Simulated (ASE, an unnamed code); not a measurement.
# Structural relaxation of hcp Zr, an end member of the Hf–Zr series (288 atoms)

Aim: bring hcp Zr, an end member of the Hf–Zr series (288 atoms) to a nearby minimum of the energy and see what moves.

Program: the unnamed code. Level of theory: Kohn-Sham DFT, revPBE, PAW (set soft_2), localised support functions (medium). Results are calculated unless marked as measured.

### 1. Set-up

The cell holds 288 atoms: 288 Zr. Its edges and angles: a = 19.392 Å, b = 19.392 Å, c = 20.588 Å, α = 90.0°, β = 90.0°, γ = 120.0°. It derives from Zr. Hcp Hf, 6 x 6 x 4 conventional cells, 288 of 288 Hf sites given to Zr at random (x = 1.000), lattice by Vegard's rule (a = 3.232 Å, c = 5.147 Å); not relaxed, displaced by a Gaussian of 0.02 Å.

Limits known from the start: The Brillouin zone is sampled at Γ only, in a cell whose shortest periodic width is 17 Å.

### 2. Relaxation

The atoms are relaxed in the fixed cell, aiming at the force tolerance of the input.

input.yaml reads:

```yaml
crystal:
  lattice:
    - [19.392, 0.0, 0.0]
    - [-9.696, 16.79396, 0.0]
    - [0.0, 0.0, 20.588]
  atoms:
    - { symbol: Zr, position: [0.00054, 0.00197, 0.99927] }
    - { symbol: Zr, position: [0.05582, 0.11217, 0.12355] }
    - { symbol: Zr, position: [0.00041, 0.00148, 0.25047] }
    - { symbol: Zr, position: [0.05673, 0.11156, 0.3743] }
    - { symbol: Zr, position: [0.00055, 0.00064, 0.49843] }
    - { symbol: Zr, position: [0.05609, 0.11209, 0.62486] }
    - { symbol: Zr, position: [0.99997, 0.99969, 0.74801] }
    - { symbol: Zr, position: [0.0585, 0.11273, 0.87319] }
    - { symbol: Zr, position: [0.9981, 0.16773, 0.00113] }
    - { symbol: Zr, position: [0.05567, 0.27855, 0.12568] }
    - { symbol: Zr, position: [0.00105, 0.16726, 0.24914] }
    - { symbol: Zr, position: [0.0545, 0.27608, 0.37398] }
    - { symbol: Zr, position: [0.99768, 0.16487, 0.49978] }
    - { symbol: Zr, position: [0.05649, 0.27947, 0.62287] }
    - { symbol: Zr, position: [0.00046, 0.16766, 0.74966] }
    - { symbol: Zr, position: [0.05629, 0.27924, 0.87466] }
    - { symbol: Zr, position: [0.99884, 0.33331, 0.00116] }
    - { symbol: Zr, position: [0.05551, 0.44497, 0.12381] }
    - { symbol: Zr, position: [0.99882, 0.33471, 0.25022] }
    - { symbol: Zr, position: [0.05716, 0.44533, 0.37841] }
    - { symbol: Zr, position: [0.00091, 0.33381, 0.50115] }
    - { symbol: Zr, position: [0.05574, 0.44342, 0.6262] }
    - { symbol: Zr, position: [0.00106, 0.33511, 0.75025] }
    - { symbol: Zr, position: [0.05397, 0.44462, 0.87414] }
    - { symbol: Zr, position: [0.00035, 0.50042, 0.99878] }
    - { symbol: Zr, position: [0.05558, 0.60998, 0.12551] }
    - { symbol: Zr, position: [0.99999, 0.50089, 0.24849] }
    - { symbol: Zr, position: [0.05412, 0.60928, 0.37484] }
    - { symbol: Zr, position: [0.99789, 0.49991, 0.49812] }
    - { symbol: Zr, position: [0.05401, 0.60965, 0.6264] }
    - { symbol: Zr, position: [0.99944, 0.50103, 0.74884] }
    - { symbol: Zr, position: [0.05384, 0.60866, 0.87393] }
    [... 250 atom lines left out ...]
    - { symbol: Zr, position: [0.83484, 0.83464, 0.24958] }
    - { symbol: Zr, position: [0.88988, 0.9452, 0.37338] }
    - { symbol: Zr, position: [0.83196, 0.83372, 0.50054] }
    - { symbol: Zr, position: [0.8891, 0.94458, 0.62609] }
    - { symbol: Zr, position: [0.83354, 0.83579, 0.74892] }
    - { symbol: Zr, position: [0.8905, 0.94574, 0.8757] }
kpoints:
  mp_grid: { grid: [1, 1, 1] }
hamiltonian:
  xc: revpbe
scf:
  occupations: { method: methfessel_paxton, width: 0.15 }
  eigensolver: { kind: { support_functions: { accuracy: medium } } }
  max_iter: 150
output:
  forces: true
relax:
  f_tol: 0.05
  max_steps: 44
```

Launch:

```console
$ dft run input.yaml --threads 32 --pin off --max-ram 143360MiB --backend cuda --events-out ev --progress --plain --runs-dir out
```

Numbers of over 12 decimals in the logs are rounded to 6 here.

Output:

```text
Warning: scf.eigensolver.kind.support_functions: disabling space-group detection — the functions' gradient is summed over unrotated k-points, so no spatial operation reduces the k-mesh or symmetrises the density; time reversal is kept, so that k and −k are solved as one point where they differ and the mesh holds both, and exact exchange and, on two spinor components, a DFT+U term hold to it where the run has them: [...]
settings of this run that can trade accuracy for cost: scf.eigensolver.kind.support_functions [...]
The last accepted step is kept in <dir> (removed where the run ends without a failure and the disk answers)
Engine: dft, aarch64-unknown-linux-gnu
Pseudopotentials: kind: paw
Pseudopotential: Zr, paw, valence charge 12, recommended cutoff 420 eV (normal), Zr.paw
Functional definition: revPBE
  parameter kappa = 1.245
  parameter beta = 0.066725
  exchange = pbe_x(kappa = kappa, mu = beta*pi^2/3)
  correlation = pbe_c(beta = beta)
device memory: the entry about to start is reckoned to put 14.4 GiB on a device that reports 182.5 GiB free
GPU FFT provider: cuFFT
GPU libraries: cuBLAS 13.8.1, cuFFT 12.4.0, cuSOLVER 12.3.2
GPU matrix products: emulated (plane waves: as basis.precision tells), large ones in fixed point in workspaces of 1.00 GiB
Crystal: 288 atoms, lattice volume = 6704.863 Å³
Basis set: ecut = 420 eV, 131109 PW (Γ), exchange–correlation on 270×270×288 points (8 copies of the dense FFT grid, shifted against one another)
Bands: 2074, of which v1, the nominal top of the filled ones, is band 1728 counted from 1 (1727 counted from 0)
Symmetry: 1 space group operations
k-points: 1
Non-local potential: Zr, projectors of the file, l = 0: 3, l = 1: 2, l = 2: 2, l = 3: 2
PAW form: soft (Blöchl's): semilocal exchange-correlation on the pseudo side does not see the compensation charge
PAW frozen core: Zr, regenerated for the run's functional, and the local potential with it (the file was generated under x = pbe(κ = 0.804, μ = 0.219515), c = pbe(β = 0.066725))
PAW one-centre angular grid: Zr, 590 points (default); XC on 64 Gauss nodes
Initial density: superposition of atomic densities (chi_scale 0.1, normalization cell)
Initial wavefunctions: pseudopotential atomic-orbital guess
GPU buffer pool allocated for 2624400 grid points (all kernels)
Eigensolver: Support functions (medium, 90×90×90 points, laid for a spacing of at most 0.257060 Å, radius 4.269269 Å, 1 species' potentials softened for the grid, 1 wholly corrected for its errors in the mean over positions, 1 with the egg-box correction, energy correction by stochastic trace)
Functional: x = revpbe(κ = 1.245, μ = 0.219515), c = pbe(β = 0.066725)
SCF iter   1: F=—  HF=-1206288.079991 eV  |F-HF|=—  |Δ(HF+E_count)|=         —  Δρ=2.34e-2  dr2=4.74e1  ethr=1.00e-1
preconditioner: auto → Kerker (q_TF=auto, 2.443 Å⁻¹)  [metal: Δε(μ)=0.023 eV  Ē_g=2.665 eV  σ=0.150 eV  W_gap=0.13  n_scr=1630 (ndim 8)  ℏωp=15.4 eV  f_vac=0.000  D(μ)=395.15/eV (n_scr^D=3974)]
SCF iter   2: F=—  HF=-1206342.682648 eV  |F-HF|=—  |Δ(HF+E_count)|=    5.46e1  S|Δr|=    0.00e0  Δρ=1.65e-2  dr2=2.21e1  ethr=1.37e-3
SCF iter   3: F=—  HF=-1206341.172571 eV  |F-HF|=—  |Δ(HF+E_count)|=    1.51e0  S|Δr|=    0.00e0  Δρ=6.89e-3  dr2=3.55e0  ethr=6.40e-4  κ⁻¹=1.0e0(r=1)
SCF iter   4: F=—  HF=-1206341.313040 eV  |F-HF|=—  |Δ(HF+E_count)|=   1.40e-1  S|Δr|=    0.00e0  Δρ=1.23e-3  dr2=6.69e-2  ethr=1.03e-4  κ⁻¹=3.8e-3(r=2)
SCF iter   5: F=—  HF=-1206341.487132 eV  |F-HF|=—  |Δ(HF+E_count)|=   1.74e-1  S|Δr|=    0.00e0  Δρ=2.39e-4  dr2=3.14e-3  ethr=1.93e-6  κ⁻¹=1.5e-4(r=3)
SCF iter   6: F=—  HF=-1206341.565339 eV  |F-HF|=—  |Δ(HF+E_count)|=   7.82e-2  S|Δr|=    0.00e0  Δρ=5.90e-5  dr2=2.77e-4  ethr=9.09e-8  κ⁻¹=7.2e-6(r=4)
SCF iter   7: F=—  HF=-1206341.624120 eV  |F-HF|=—  |Δ(HF+E_count)|=   5.88e-2  S|Δr|=    0.00e0  Δρ=1.73e-5  dr2=3.19e-5  ethr=8.02e-9  κ⁻¹=7.4e-7(r=5)
SCF iter   8: F=—  HF=-1206341.653829 eV  |F-HF|=—  |Δ(HF+E_count)|=   2.97e-2  S|Δr|=    0.00e0  Δρ=7.10e-6  dr2=4.85e-6  ethr=9.23e-10  κ⁻¹=1.2e-7(r=6)
SCF iter   9: F=-1206341.675876 eV  HF=-1206341.675877 eV  |F-HF|=8.49e-7  |Δ(HF+E_count)|=   2.20e-2  S|Δr|=    0.00e0  Δρ=4.35e-6  dr2=1.79e-6  ethr=1.40e-10
SCF 1 converged in 9 iterations: F = -1206341.879075 eV  dr2 = 1.79e-6
  greatest PAW one-centre occupation: 0.996 electrons in one spin orbital (limit 2), on the Zr atom at site 82 (counted from 0), in its partial waves of l = 0
relax step   1: F+E_penalty+E_count = -1206341.87907515 eV  Δ(F+E_penalty+E_count) = +0.000e0 eV  max|allowed force component| = 4.331e-1 eV/Å  Δτ_max = 0.0000 Å  (9 SCF iters, accepted)
[...]
relax step   2: F+E_penalty+E_count = -1206341.67759844 eV  Δ(F+E_penalty+E_count) = +2.015e-1 eV  max|allowed force component| = 5.193e-1 eV/Å  Δτ_max = 0.1450 Å  (9 SCF iters, rejected (line search))
[...]
relax step   3: F+E_penalty+E_count = -1206342.89975277 eV  Δ(F+E_penalty+E_count) = -1.021e0 eV  max|allowed force component| = 5.208e-2 eV/Å  Δτ_max = 0.0709 Å  (10 SCF iters, accepted)
[...]
relax step   4: F+E_penalty+E_count = -1206342.92706692 eV  Δ(F+E_penalty+E_count) = -2.731e-2 eV  max|allowed force component| = 6.734e-3 eV/Å  Δτ_max = 0.0186 Å  (5 SCF iters, accepted)
SCF converged after 5 iterations
Stability not checked: this state was not tested for a lower state beside it, because cold or Methfessel-Paxton smearing, or corrected tetrahedra, fill the levels in a way that the test cannot read (fill_not_monotonic; see scf.lower_state_search)
Free energy (F): -1206342.927067 eV
Harris-Foulkes:  -1206342.927067 eV  (|F-HF|=5.76e-7)
Internal energy: -1206343.307365 eV  (E = F + TS)
E sigma→0 (E₀):  -1206343.022142 eV
Entropy (-TS):   0.380298 eV (1.320 meV/atom)
Fermi energy:    14.134159 eV
Step filling:    the computed levels leave a gap of 0.0021 eV = 0.0 smearing widths at the electron count; against every level under it full and every level over it empty, smearing changes F+E_penalty+E_count by +278.040 meV and its σ→0 estimate by +182.965 meV
--- Per-component energies (eV) ---
  E_band       = -27708.115164
  E_kinetic    = 95800.645747
  E_local      = -180378.413866  (includes V_loc(G=0)·N_el)
  E_nonlocal   = 23021.419500
  E_softening  = 0.028236  (part of E_nonlocal)
  E_grid_corr  = -0.011558  (part of E_nonlocal)
  E_hartree    = 55902.043061
  E_xc         = -46561.726146
  E_vxc        = -54909.990470  (∫ρ·V_xc dr)
  E_paw        = -852122.076138  (= ΣΔE_a)
  E_vpaw       = -23045.930014  (= ΣTr[D̂ρ^β])
  E_aug_tail   = 0.007110  (compensation charges beyond the density's cutoff)
  E_ewald      = -301988.990802
  E_core_change = -16.093805  (= ΣΔE_core)
  E_smearing   = 0.380298  (= −TS)
  E_closure    = 0.000000  (closes the sum)
  E_support_correction = -0.122027  (second-order, or where that is not computed along the SCF)
  E_support_correction_error = 1.2e-2  (of E_support_correction; not in F)
  Σ components = -1206342.927067   (vs F -1206342.927067, Δ=0.00e0)
--- Forces (eV/Å), atoms counted from 1 ---
[... 288 lines of forces left out ...]
  max |Σ_I F_I| component: 6.91e-3 eV/Å
--- Band table (eV) ---
[... left out ...]
  guard bands above this table: 237 of the run's 2074 bands (output.publish_guard_bands: true publishes all)
--- Relaxed structure (4 steps of the walk, 3 accepted, 0 SCFs on fresh bases) ---
  F+E_penalty+E_count = -1206342.92706692 eV   max|allowed force component| = 6.734e-3 eV/Å
  atoms:
[... 288 atom lines left out ...]
```

Elapsed: 34 s, on 1 × NVIDIA GB200 with 32 threads of Arm Neoverse V2, shared host; peak memory 2.7 GiB; 87 s of CPU time.

That memory is the host's; the program planned up to 14.6 GiB on the GPU. Forces of this run were stored rounded, and per-atom blocks of the log weren't kept.

The program notes that the band table was not solved further than the SCF left it and it switched symmetry off.

Relaxation path:

| step | energy less that of the first step (eV) | largest force component (eV/Å) |
| --- | --- | --- |
| 1 | 0.0000 | 0.4331 |
| 2 | 0.2015 | 0.5193 |
| 3 | -1.0207 | 0.0521 |
| 4 | -1.0480 | 0.0067 |

Relaxation step 2 was tried and not accepted.

The atoms that moved most (Å):

| atom | dx | dy | dz | length |
| --- | --- | --- | --- | --- |
| Zr222 | -0.053 | -0.045 | -0.054 | 0.088 |
| Zr20 | -0.023 | -0.013 | -0.069 | 0.074 |
| Zr165 | 0.054 | 0.040 | 0.027 | 0.073 |
| Zr177 | 0.061 | 0.020 | -0.034 | 0.073 |
| Zr224 | 0.017 | 0.034 | -0.059 | 0.070 |
| Zr88 | 0.017 | 0.037 | 0.055 | 0.068 |
| Zr8 | -0.045 | -0.029 | 0.037 | 0.065 |
| Zr64 | 0.058 | 0.003 | 0.023 | 0.063 |

The relaxation changed the energy by -3.64 meV/atom, and atoms moved by 0.036 Å r.m.s., 0.088 Å at most.

### 3. Local order after relaxation

Density 6.51 g/cm³, 23.28 Å³ an atom.

Pair distribution function in bins of 0.1 Å:

| r (Å) | total |
| --- | --- |
| 3.05 | 0.00 |
| 3.15 | 11.00 |
| 3.25 | 10.70 |
| 3.35 | 0.00 |
| 3.45 | 0.00 |
| 3.55 | 0.00 |
| 3.65 | 0.00 |
| 3.75 | 0.00 |
| 3.85 | 0.00 |
| 3.95 | 0.00 |
| 4.05 | 0.00 |
| 4.15 | 0.00 |
| 4.25 | 0.00 |
| 4.35 | 0.00 |
| 4.45 | 0.00 |
| 4.55 | 5.43 |
| 4.65 | 0.00 |
| 4.75 | 0.00 |
| 4.85 | 0.00 |
| 4.95 | 0.00 |
| 5.05 | 0.00 |
| 5.15 | 1.41 |
| 5.25 | 0.00 |
| 5.35 | 0.00 |
| 5.45 | 0.00 |
| 5.55 | 10.50 |
| 5.65 | 0.21 |
| 5.75 | 0.00 |
| 5.85 | 0.00 |
| 5.95 | 0.00 |
| 6.05 | 6.02 |
| 6.15 | 0.00 |
| 6.25 | 0.00 |
| 6.35 | 0.00 |
| 6.45 | 2.65 |
| 6.55 | 0.00 |
| 6.65 | 0.00 |
| 6.75 | 0.00 |
| 6.85 | 0.00 |
| 6.95 | 0.00 |
| 7.05 | 0.00 |
| 7.15 | 0.06 |
| 7.25 | 4.20 |
| 7.35 | 0.00 |

Bonds by pair of elements; cutoffs follow the first minimum of g(r), held within bounds set by covalent radii, and pairs that aren't listed don't count as bonded:

| pair A-B | cutoff (Å) | bonds | mean length (Å) | spread (Å) | shortest (Å) | B about A | A about B |
| --- | --- | --- | --- | --- | --- | --- | --- |
| Zr-Zr | 3.62 | 1728 | 3.21 | 0.027 | 3.18 | 12 | 12 |

How many atoms have how many bonded neighbours:

| element | mean | 12 |
| --- | --- | --- |
| Zr | 12 | 288 |

The first maximum of g(r) stands at about 3.20 Å. By these cutoffs all Zr atoms have 12 bonded neighbours.

[end of part 1 of 2]

[Logs are printed without paths, hosts, clocks, repeated set-up lines and the standing remarks that a program may print on its own settings, such as how far it seeks lower states.]

[Hosts, paths, dates, database ids (printed as entryN), source tags and the programs' standing remarks are cut or masked in the printed files.]
